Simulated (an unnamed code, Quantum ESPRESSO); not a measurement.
# Screening and band shifts of honeycomb BeS, 1 layer, part 3 of 6

How does honeycomb BeS, 1 layer respond to a gate-like field without added charge?

Quantum ESPRESSO 7.5; plane-wave DFT, PBE, GBRV ultrasoft pseudopotentials; geometry and cross-check by the unnamed code with PAW datasets.

So far. Step 3 (SCF with pw.x: no field): The run needed 10 iterations to bring the estimated error under 1e-09 Ry. Step 4 (Potential by pp.x): The vacuum is flat to 0.1 meV/Å, so its level is well defined. Inside the slab the curve depends on the local part of the pseudopotentials; only the vacuum level has a meaning of its own.

**5. Bands along a path: no field**

A bands run reads the converged density and follows the path given under K_POINTS.

f0.bands.in

```
&control
  prefix = 'f0.bands'
  outdir = './out'
  pseudo_dir = './pseudo'
  calculation = 'bands'
  tefield = .true.
  dipfield = .true.
/
&system
  ibrav = 0
  nat = 2
  ntyp = 2
  ecutwfc = 40
  ecutrho = 200
  occupations = 'smearing'
  smearing = 'fd'
  degauss = 0.004
  edir = 3
  emaxpos = 0.97
  eopreg = 0.04
  eamp = 0.0
  nbnd = 11
/
&electrons
  conv_thr = 1e-07
  mixing_beta = 0.4
  electron_maxstep = 120
  mixing_mode = 'local-TF'
/
ATOMIC_SPECIES
  S   32.0600  s_pbe_v1.4.uspp.F.UPF
  Be  9.0122  be_pbe_v1.4.uspp.F.UPF
CELL_PARAMETERS angstrom
  3.45435364144082 -0.00000000000000 -0.00000000000000
  -1.72717682072041 2.99155800714304 -0.00000000000000
  -0.00000000000000 -0.00000000000000 17.00000000000000
ATOMIC_POSITIONS crystal
  S   0.666666666667 0.333333333333 0.500000187071
  Be  0.333333333333 0.666666666667 0.499999812929
K_POINTS crystal_b
4
  0.0000000000 0.0000000000 0.0000000000 14
  0.5000000000 0.0000000000 0.0000000000 14
  0.3333333333 0.3333333333 0.0000000000 14
  0.0000000000 0.0000000000 0.0000000000 1
```

Started as:

```bash
> cp -r out/f0.save out/f0.bands.save
> cp out/f0.xml out/f0.bands.xml
> OMP_NUM_THREADS=1 mpirun -n 2 pw.x -nk 2 -in f0.bands.in > f0.bands.out
```

Log:

```text
[banner, memory and clock lines left out]
Program PWSCF v.7.5 starts

          URL

     Presently no symmetry can be used with electric field

     Atomic positions and unit cell read from directory:
     ./out/f0.bands.save/

     G-vector sticks info

     bravais-lattice index     =            0
     lattice parameter (alat)  =       6.5278  a.u.
     unit-cell volume          =    1185.5224 (a.u.)^3
     number of atoms/cell      =            2
     number of atomic types    =            2
     number of electrons       =        10.00
     number of Kohn-Sham states=           11
     kinetic-energy cutoff     =      40.0000  Ry
     charge density cutoff     =     200.0000  Ry
     Exchange-correlation=  SLA  PW   PBX  PBC
                           (   1   4   3   4   0   0   0)

     celldm(1)=   6.527782  celldm(2)=   0.000000  celldm(3)=   0.000000
     celldm(4)=   0.000000  celldm(5)=   0.000000  celldm(6)=   0.000000

     crystal axes: (cart. coord. in units of alat)
               a(1) = (   1.000000  -0.000000  -0.000000 )
               a(2) = (  -0.500000   0.866025  -0.000000 )
               a(3) = (  -0.000000  -0.000000   4.921326 )

     reciprocal axes: (cart. coord. in units 2 pi/alat)
               b(1) = (  1.000000  0.577350  0.000000 )
               b(2) = (  0.000000  1.154701  0.000000 )
               b(3) = (  0.000000  0.000000  0.203197 )

     PseudoPot. # 1 for S  read from file:
     ./pseudo/s_pbe_v1.4.uspp.F.UPF
     Pseudo is Ultrasoft + core correction, Zval =  6.0
     Generated by new atomic code, or converted to UPF format
     Using radial grid of  907 points,  6 beta functions with:
                l(1) =   0
                l(2) =   0
                l(3) =   1
                l(4) =   1
                l(5) =   2
                l(6) =   2
     Q(r) pseudized with  8 coefficients,  rinner =    1.300   1.300   1.300
                                                       1.300   1.300

     PseudoPot. # 2 for Be read from file:
     ./pseudo/be_pbe_v1.4.uspp.F.UPF
     Pseudo is Ultrasoft, Zval =  4.0
     Generated by new atomic code, or converted to UPF format
     Using radial grid of  769 points,  6 beta functions with:
                l(1) =   0
                l(2) =   0
                l(3) =   0
                l(4) =   1
                l(5) =   1
                l(6) =   2
     Q(r) pseudized with 10 coefficients,  rinner =    1.000   1.000   1.000
                                                       1.000   1.000

     atomic species   valence    mass     pseudopotential
     S                 6.00    32.06000     S ( 1.00)
     Be                4.00     9.01220     Be( 1.00)

     No symmetry found

   Cartesian axes

     site n.     atom                  positions (alat units)
         1        S      tau(   1) = (   0.5000000   0.2886751   2.4606639  )
         2        Be     tau(   2) = (  -0.0000000   0.5773503   2.4606620  )

     number of k points=    43  Fermi-Dirac smearing, width (Ry)=  0.0040
                       cart. coord. in units 2pi/alat
        k(    1) = (   0.0000000   0.0000000   0.0000000), wk =   0.0465116
        k(    2) = (   0.0357143   0.0206197   0.0000000), wk =   0.0465116
        k(    3) = (   0.0714286   0.0412393   0.0000000), wk =   0.0465116
        k(    4) = (   0.1071429   0.0618590   0.0000000), wk =   0.0465116
        k(    5) = (   0.1428571   0.0824786   0.0000000), wk =   0.0465116
        k(    6) = (   0.1785714   0.1030983   0.0000000), wk =   0.0465116
        k(    7) = (   0.2142857   0.1237179   0.0000000), wk =   0.0465116
        k(    8) = (   0.2500000   0.1443376   0.0000000), wk =   0.0465116
        k(    9) = (   0.2857143   0.1649572   0.0000000), wk =   0.0465116
        k(   10) = (   0.3214286   0.1855769   0.0000000), wk =   0.0465116
        k(   11) = (   0.3571429   0.2061965   0.0000000), wk =   0.0465116
        k(   12) = (   0.3928571   0.2268162   0.0000000), wk =   0.0465116
        k(   13) = (   0.4285714   0.2474358   0.0000000), wk =   0.0465116
        k(   14) = (   0.4642857   0.2680555   0.0000000), wk =   0.0465116
        k(   15) = (   0.5000000   0.2886751   0.0000000), wk =   0.0465116
        k(   16) = (   0.4880952   0.3092948   0.0000000), wk =   0.0465116
        k(   17) = (   0.4761905   0.3299144   0.0000000), wk =   0.0465116
        k(   18) = (   0.4642857   0.3505341   0.0000000), wk =   0.0465116
        k(   19) = (   0.4523810   0.3711537   0.0000000), wk =   0.0465116
        k(   20) = (   0.4404762   0.3917734   0.0000000), wk =   0.0465116
        k(   21) = (   0.4285714   0.4123930   0.0000000), wk =   0.0465116
        k(   22) = (   0.4166667   0.4330127   0.0000000), wk =   0.0465116
        k(   23) = (   0.4047619   0.4536324   0.0000000), wk =   0.0465116
        k(   24) = (   0.3928571   0.4742520   0.0000000), wk =   0.0465116
        k(   25) = (   0.3809524   0.4948717   0.0000000), wk =   0.0465116
        k(   26) = (   0.3690476   0.5154913   0.0000000), wk =   0.0465116
        k(   27) = (   0.3571429   0.5361110   0.0000000), wk =   0.0465116
        k(   28) = (   0.3452381   0.5567306   0.0000000), wk =   0.0465116
        k(   29) = (   0.3333333   0.5773503   0.0000000), wk =   0.0465116
        k(   30) = (   0.3095238   0.5361110   0.0000000), wk =   0.0465116
        k(   31) = (   0.2857143   0.4948717   0.0000000), wk =   0.0465116
        k(   32) = (   0.2619048   0.4536324   0.0000000), wk =   0.0465116
        k(   33) = (   0.2380952   0.4123930   0.0000000), wk =   0.0465116
        k(   34) = (   0.2142857   0.3711537   0.0000000), wk =   0.0465116
        k(   35) = (   0.1904762   0.3299144   0.0000000), wk =   0.0465116
        k(   36) = (   0.1666667   0.2886751   0.0000000), wk =   0.0465116
        k(   37) = (   0.1428571   0.2474358   0.0000000), wk =   0.0465116
        k(   38) = (   0.1190476   0.2061965   0.0000000), wk =   0.0465116
        k(   39) = (   0.0952381   0.1649572   0.0000000), wk =   0.0465116
        k(   40) = (   0.0714286   0.1237179   0.0000000), wk =   0.0465116
        k(   41) = (   0.0476190   0.0824786   0.0000000), wk =   0.0465116
        k(   42) = (   0.0238095   0.0412393   0.0000000), wk =   0.0465116
        k(   43) = (   0.0000000   0.0000000   0.0000000), wk =   0.0465116

     Dense  grid:    56635 G-vectors     FFT dimensions: (  30,  30, 150)

     Smooth grid:    40515 G-vectors     FFT dimensions: (  27,  27, 135)

     The potential is recalculated from file :
     ./out/f0.bands.save/charge-density

     negative rho (up, down):  8.627E-05 0.000E+00

     Adding external electric field

     Computed dipole along edir(3) :
        Dipole               -0.0000 Ry au,         -0.0000 Debye
        Dipole field         -0.0000 Ry au,

        Potential amp.        0.0000 Ry
        Total length         30.8403 bohr

     Starting wfcs are    9 randomized atomic wfcs +    2 random wfcs

     Band Structure Calculation
     Davidson diagonalization with overlap

     ethr =  1.00E-09,  avg # of iterations = 72.0

     End of band structure calculation

          k = 0.0000 0.0000 0.0000 (  5117 PWs)   bands (ev):

  -103.1243 -16.7259  -6.6199  -5.1219  -5.1219   0.4175   1.6371   1.8086
     2.0104   2.0104   2.5540

          k = 0.0357 0.0206 0.0000 (  5119 PWs)   bands (ev):

  -103.1244 -16.7157  -6.6048  -5.1915  -5.1465   0.4497   1.6549   1.8174
     2.0040   2.0709   2.6272

          k = 0.0714 0.0412 0.0000 (  5111 PWs)   bands (ev):

  -103.1243 -16.6853  -6.5594  -5.3894  -5.2170   0.5391   1.7073   1.8162
     2.0275   2.2494   2.8290

          k = 0.1071 0.0619 0.0000 (  5107 PWs)   bands (ev):

  -103.1243 -16.6354  -6.4845  -5.6892  -5.3257   0.6684   1.7811   1.7908
     2.1242   2.5374   3.1325

          k = 0.1429 0.0825 0.0000 (  5095 PWs)   bands (ev):

  -103.1243 -16.5673  -6.3812  -6.0588  -5.4618   0.8171   1.7418   1.8960
     2.2783   2.9237   3.3669

          k = 0.1786 0.1031 0.0000 (  5093 PWs)   bands (ev):

  -103.1243 -16.4829  -6.4692  -6.2513  -5.6139   0.9587   1.7343   1.9971
     2.4774   3.2406   3.3956

          k = 0.2143 0.1237 0.0000 (  5081 PWs)   bands (ev):

  -103.1243 -16.3846  -6.8959  -6.0972  -5.7718   1.0552   1.8025   2.0217
     2.7180   3.0890   3.9415

          k = 0.2500 0.1443 0.0000 (  5069 PWs)   bands (ev):

  -103.1242 -16.2760  -7.3195  -5.9269  -5.9224   1.0834   1.8577   1.9745
     2.9992   3.0884   4.5501

          k = 0.2857 0.1650 0.0000 (  5057 PWs)   bands (ev):

  -103.1242 -16.1612  -7.7241  -6.0721  -5.7322   1.0631   1.5272   2.2352
     3.2704   3.3212   5.0021

          k = 0.3214 0.1856 0.0000 (  5044 PWs)   bands (ev):

  -103.1242 -16.0457  -8.0956  -6.2023  -5.5334   1.0226   1.1378   2.5592
     3.5599   3.6839   5.3075

          k = 0.3571 0.2062 0.0000 (  5052 PWs)   bands (ev):

  -103.1242 -15.9360  -8.4216  -6.3135  -5.3360   0.7542   0.9787   2.9321
     3.9152   4.0872   5.6490

          k = 0.3929 0.2268 0.0000 (  5048 PWs)   bands (ev):

  -103.1242 -15.8392  -8.6905  -6.4026  -5.1532   0.4134   0.9396   3.3460
     4.3182   4.5307   6.0058

          k = 0.4286 0.2474 0.0000 (  5028 PWs)   bands (ev):

  -103.1241 -15.7629  -8.8917  -6.4677  -5.0019   0.1434   0.9094   3.7938
     4.7564   5.0115   5.8525

          k = 0.4643 0.2681 0.0000 (  5032 PWs)   bands (ev):

  -103.1241 -15.7139  -9.0164  -6.5072  -4.9006  -0.0311   0.8905   4.2613
     5.2057   5.3395   5.5766

          k = 0.5000 0.2887 0.0000 (  5058 PWs)   bands (ev):

  -103.1242 -15.6970  -9.0587  -6.5205  -4.8647  -0.0916   0.8841   4.6056
     5.0117   5.5030   6.0268

          k = 0.4881 0.3093 0.0000 (  5046 PWs)   bands (ev):

  -103.1242 -15.6953  -9.0549  -6.5397  -4.8618  -0.0892   0.9176   4.6111
     5.0163   5.4891   6.0290

          k = 0.4762 0.3299 0.0000 (  5038 PWs)   bands (ev):

  -103.1241 -15.6903  -9.0434  -6.5960  -4.8531  -0.0822   1.0166   4.6277
     5.0299   5.4405   6.0355

          k = 0.4643 0.3505 0.0000 (  5036 PWs)   bands (ev):

  -103.1241 -15.6823  -9.0243  -6.6858  -4.8389  -0.0708   1.1778   4.6550
     5.0521   5.3397   6.0471

          k = 0.4524 0.3712 0.0000 (  5026 PWs)   bands (ev):

  -103.1241 -15.6713  -8.9976  -6.8041  -4.8196  -0.0559   1.3957   4.6926
     5.0821   5.1748   6.0678

          k = 0.4405 0.3918 0.0000 (  5040 PWs)   bands (ev):

  -103.1241 -15.6579  -8.9634  -6.9446  -4.7956  -0.0384   1.6643   4.7397
     4.9570   5.1185   6.1043

          k = 0.4286 0.4124 0.0000 (  5042 PWs)   bands (ev):

  -103.1241 -15.6425  -8.9216  -7.1010  -4.7678  -0.0195   1.9769   4.7126
     4.7954   5.1596   6.1601

          k = 0.4167 0.4330 0.0000 (  5040 PWs)   bands (ev):

  -103.1241 -15.6257  -8.8725  -7.2672  -4.7371  -0.0006   2.3269   4.4653
     4.8579   5.2027   6.2351

          k = 0.4048 0.4536 0.0000 (  5038 PWs)   bands (ev):

  -103.1241 -15.6082  -8.8161  -7.4377  -4.7047   0.0166   2.7080   4.2312
     4.9245   5.2444   6.3277

          k = 0.3929 0.4743 0.0000 (  5054 PWs)   bands (ev):

  -103.1242 -15.5909  -8.7526  -7.6073  -4.6720   0.0306   3.1133   4.0210
     4.9911   5.2808   6.4366

          k = 0.3810 0.4949 0.0000 (  5050 PWs)   bands (ev):

  -103.1242 -15.5745  -8.6823  -7.7716  -4.6405   0.0402   3.5351   3.8423
     5.0509   5.3078   6.5602

          k = 0.3690 0.5155 0.0000 (  5062 PWs)   bands (ev):

  -103.1242 -15.5600  -8.6057  -7.9261  -4.6123   0.0447   3.7004   3.9626
     5.0937   5.3231   6.6906

          k = 0.3571 0.5361 0.0000 (  5058 PWs)   bands (ev):

  -103.1242 -15.5485  -8.5241  -8.0665  -4.5894   0.0449   3.5985   4.3756
     5.1093   5.3254   6.6091

          k = 0.3452 0.5567 0.0000 (  5048 PWs)   bands (ev):

  -103.1241 -15.5408  -8.4427  -8.1850  -4.5740   0.0425   3.5379   4.7213
     5.1065   5.3089   6.4456

          k = 0.3333 0.5774 0.0000 (  5082 PWs)   bands (ev):

  -103.1242 -15.5381  -8.3941  -8.2463  -4.5684   0.0408   3.5181   4.8557
     5.1306   5.2851   6.3626

          k = 0.3095 0.5361 0.0000 (  5052 PWs)   bands (ev):

  -103.1242 -15.5506  -8.4972  -8.0889  -4.5945   0.0569   3.5909   4.6548
     4.8479   5.2060   6.6093

          k = 0.2857 0.4949 0.0000 (  5066 PWs)   bands (ev):

  -103.1242 -15.5911  -8.5640  -7.8540  -4.6790   0.1287   3.7853   4.2968
     4.3417   4.9197   5.9727

          k = 0.2619 0.4536 0.0000 (  5059 PWs)   bands (ev):

  -103.1242 -15.6613  -8.5387  -7.5939  -4.8225   0.2810   3.7924   3.8878
     4.0461   4.6020   5.3840

          k = 0.2381 0.4124 0.0000 (  5059 PWs)   bands (ev):

  -103.1242 -15.7587  -8.4190  -7.3153  -5.0146   0.5203   3.2635   3.4681
     4.2116   4.2825   4.8264

          k = 0.2143 0.3712 0.0000 (  5071 PWs)   bands (ev):

  -103.1242 -15.8776  -8.2101  -7.0233  -5.2384   0.8372   2.7684   3.0742
     3.9506   3.9961   4.3438

          k = 0.1905 0.3299 0.0000 (  5073 PWs)   bands (ev):

  -103.1242 -16.0102  -7.9217  -6.7237  -5.4761   1.2101   2.3153   2.7232
     3.5923   3.6275   3.9518

          k = 0.1667 0.2887 0.0000 (  5079 PWs)   bands (ev):

  -103.1243 -16.1479  -7.5663  -6.4237  -5.7120   1.6001   1.9081   2.4250
     3.2263   3.2996   3.6317

          k = 0.1429 0.2474 0.0000 (  5079 PWs)   bands (ev):

  -103.1243 -16.2826  -7.1593  -6.1317  -5.9342   1.5483   1.9237   2.1859
     2.8863   3.1018   3.3490

          k = 0.1190 0.2062 0.0000 (  5081 PWs)   bands (ev):

  -103.1243 -16.4075  -6.7187  -6.1336  -5.8576   1.2362   2.0094   2.0401
     2.5906   3.0839   3.1363

          k = 0.0952 0.1650 0.0000 (  5081 PWs)   bands (ev):

  -103.1243 -16.5168  -6.3037  -6.2678  -5.6123   0.9707   1.8962   1.9636
     2.3470   2.8252   3.3069

          k = 0.0714 0.1237 0.0000 (  5103 PWs)   bands (ev):

  -103.1243 -16.6060  -6.4400  -5.8372  -5.4069   0.7507   1.8380   1.8417
     2.1605   2.5635   3.3792

          k = 0.0476 0.0825 0.0000 (  5119 PWs)   bands (ev):

  -103.1244 -16.6719  -6.5394  -5.4687  -5.2516   0.5774   1.7301   1.8288
     2.0409   2.3009   2.9265

          k = 0.0238 0.0412 0.0000 (  5111 PWs)   bands (ev):

  -103.1243 -16.7123  -6.5997  -5.2140  -5.1548   0.4602   1.6608   1.8199
     2.0037   2.0900   2.6511

          k = 0.0000 0.0000 0.0000 (  5117 PWs)   bands (ev):

  -103.1243 -16.7259  -6.6199  -5.1219  -5.1219   0.4175   1.6371   1.8086
     2.0104   2.0104   2.5540

     XML data file, pseudopotentials, collected wavefunctions

```

Hardware: 2 MPI ranks of Arm Neoverse V1, shared host.

Read from the output:

* conduction bottom, on the run's zero: -0.09162 eV

Band numbers count within the set of bands kept for display. The electronic bands at the labelled points (eV, zero at the highest filled level of the SCF mesh; v1 is the highest filled band, c1 the lowest empty one):

| point | v3 | v2 | v1 | c1 | c2 | c3 | c4 |
| --- | --- | --- | --- | --- | --- | --- | --- |
| Γ | -2.05 | -0.55 | -0.55 | 4.99 | 6.21 | 6.38 | 6.58 |
| halfway | -2.75 | -1.36 | -1.35 | 5.65 | 6.43 | 6.54 | 7.57 |
| M | -4.49 | -1.95 | -0.30 | 4.48 | 5.45 | 9.17 | 9.58 |
| halfway | -4.30 | -2.70 | -0.17 | 4.57 | 6.90 | 9.03 | 9.43 |
| K | -3.83 | -3.68 | 0.00 | 4.61 | 8.09 | 9.42 | 9.70 |
| halfway | -3.00 | -1.86 | -1.14 | 6.17 | 6.48 | 6.99 | 7.79 |
| Γ | -2.05 | -0.55 | -0.55 | 4.99 | 6.21 | 6.38 | 6.58 |

The electronic bands as a text plot (rows in eV, shown from -4.5 to 6.6 only):

```
    6.3 |+++++++++++             ++                 +++++++++++++
    5.9 |           +++         +                  +  +++
    5.4 |    +++++++++++++++++++                 ++      ++++
    5.0 |++++           ++                    +++            ++++
    4.5 |                 ++++++++++++++++++++
    4.0 |
    3.6 |
    3.1 |
    2.7 |
    2.2 |
    1.7 |
    1.3 |
    0.8 |
    0.4 |
   -0.1 |                  ********************
   -0.6 |*****         ****                    ****          ****
   -1.0 |  ******** ***                            ***   *****
   -1.5 |     *********                               *******
   -2.0 |********      *********                   ***  *********
   -2.4 |        **             ***              **   **
   -2.9 |          *               ***        ***   **
   -3.3 |           ***               **  ****     *
   -3.8 |              *               ************
   -4.3 |               ***************
         Γ                   M           K                      Γ
```

Along this path the valence top lies at K and the conduction bottom at M.

**6. SCF with pw.x: field 0.1 V/Å**

eamp is the field in Hartree atomic units (1 a.u. = 51.42 V/Å). With dipfield on, it is the field in the vacuum beside an isolated sheet. The run starts from the density of the one before.

f1.in

```
&control
  prefix = 'f1'
  outdir = './out'
  pseudo_dir = './pseudo'
  calculation = 'scf'
  tprnfor = .true.
  tefield = .true.
  dipfield = .true.
/
&system
  ibrav = 0
  nat = 2
  ntyp = 2
  ecutwfc = 40
  ecutrho = 200
  occupations = 'smearing'
  smearing = 'fd'
  degauss = 0.004
  edir = 3
  emaxpos = 0.97
  eopreg = 0.04
  eamp = 0.00194469
/
&electrons
  conv_thr = 1e-09
  mixing_beta = 0.4
  electron_maxstep = 120
  mixing_mode = 'plain'
  startingpot = 'file'
/
ATOMIC_SPECIES
  S   32.0600  s_pbe_v1.4.uspp.F.UPF
  Be  9.0122  be_pbe_v1.4.uspp.F.UPF
CELL_PARAMETERS angstrom
  3.45435364144082 -0.00000000000000 -0.00000000000000
  -1.72717682072041 2.99155800714304 -0.00000000000000
  -0.00000000000000 -0.00000000000000 17.00000000000000
ATOMIC_POSITIONS crystal
  S   0.666666666667 0.333333333333 0.500000187071
  Be  0.333333333333 0.666666666667 0.499999812929
K_POINTS automatic
  12 12 1 0 0 0
```

Started as:

```bash
> cp -r out/f0.save out/f1.save
> OMP_NUM_THREADS=1 mpirun -n 2 pw.x -nk 2 -in f1.in > f1.out
```

Log:

```text
[banner, memory and clock lines left out]
Program PWSCF v.7.5 starts
[...]
number of electrons       =        10.00
     number of Kohn-Sham states=            9
     kinetic-energy cutoff     =      40.0000  Ry
     charge density cutoff     =     200.0000  Ry
[...]
number of k points=    74  Fermi-Dirac smearing, width (Ry)=  0.0040
[...]
Dense  grid:    56635 G-vectors     FFT dimensions: (  30,  30, 150)
[...]
The initial density is read from file :
[...]
negative rho (up, down):  8.627E-05 0.000E+00
[...]
Starting wfcs are    9 randomized atomic wfcs
[...]
negative rho (up, down):  8.621E-05 0.000E+00
[...]
estimated scf accuracy    <       0.00044367 Ry
[...]
negative rho (up, down):  8.623E-05 0.000E+00
[...]
estimated scf accuracy    <       0.00006907 Ry
[...]
negative rho (up, down):  8.624E-05 0.000E+00
[...]
estimated scf accuracy    <       0.00000176 Ry
[...]
negative rho (up, down):  8.624E-05 0.000E+00
[...]
estimated scf accuracy    <       0.00000412 Ry
[...]
negative rho (up, down):  8.623E-05 0.000E+00
[...]
estimated scf accuracy    <       0.00000029 Ry
[...]
negative rho (up, down):  8.623E-05 0.000E+00
[...]
estimated scf accuracy    <       0.00000007 Ry
[...]
negative rho (up, down):  8.623E-05 0.000E+00
[...]
estimated scf accuracy    <          7.5E-09 Ry
[...]
negative rho (up, down):  8.623E-05 0.000E+00
[...]
estimated scf accuracy    <          1.6E-09 Ry
[...]
negative rho (up, down):  8.623E-05 0.000E+00
[...]
Computed dipole along edir(3) :
        Dipole                0.0271 Ry au,          0.0688 Debye
        Dipole field          0.0003 Ry au,
        E field amplitude [Ha a.u.]:  1.9447E-03
        Potential amp.        0.1023 Ry
        Total length         30.8403 bohr
[...]
the Fermi energy is    -2.8538 ev
!    total energy              =     -52.47155796 Ry
     estimated scf accuracy    <          1.9E-10 Ry
     smearing contrib. (-TS)   =      -0.00000000 Ry
     internal energy E=F+TS    =     -52.47155796 Ry
[...]
one-electron contribution =    -162.68164021 Ry
     hartree contribution      =      77.46374678 Ry
     xc contribution           =     -13.51154241 Ry
     ewald contribution        =      46.25797538 Ry
     electric field correction =      -0.00009750 Ry
     convergence has been achieved in   9 iterations
     negative rho (up, down):  8.623E-05 0.000E+00
[...]
Total force =     0.001067     Total SCF correction =     0.000049
[...]
```

Read from the output:

```
free energy                          : -713.9119 eV
Fermi energy                         : -2.854 eV
dipole along the normal              : 0.01432 e·Å
valence top, on the run's zero       : -4.554 eV
conduction bottom, on the run's zero : -0.07786 eV
gap by band count                    : 4.476 eV
```

The dipole goes from -0.0000 to 0.0143 e Å, 0.1432 e Å per V/Å.

(Part 3 of 6 ends here.)

[Logs are printed without paths, hosts, clocks, repeated set-up lines and the standing remarks that a program may print on its own settings, such as how far it seeks lower states.]

[Hosts, paths, dates, database ids (printed as entryN), source tags and the programs' standing remarks are cut or masked in the printed files.]

[Maps of the electrostatic potential energy from the unnamed code leave out the sawtooth potential of an applied field or a dipole correction, so their vacuum need not be flat; planar profiles and work functions include it.]
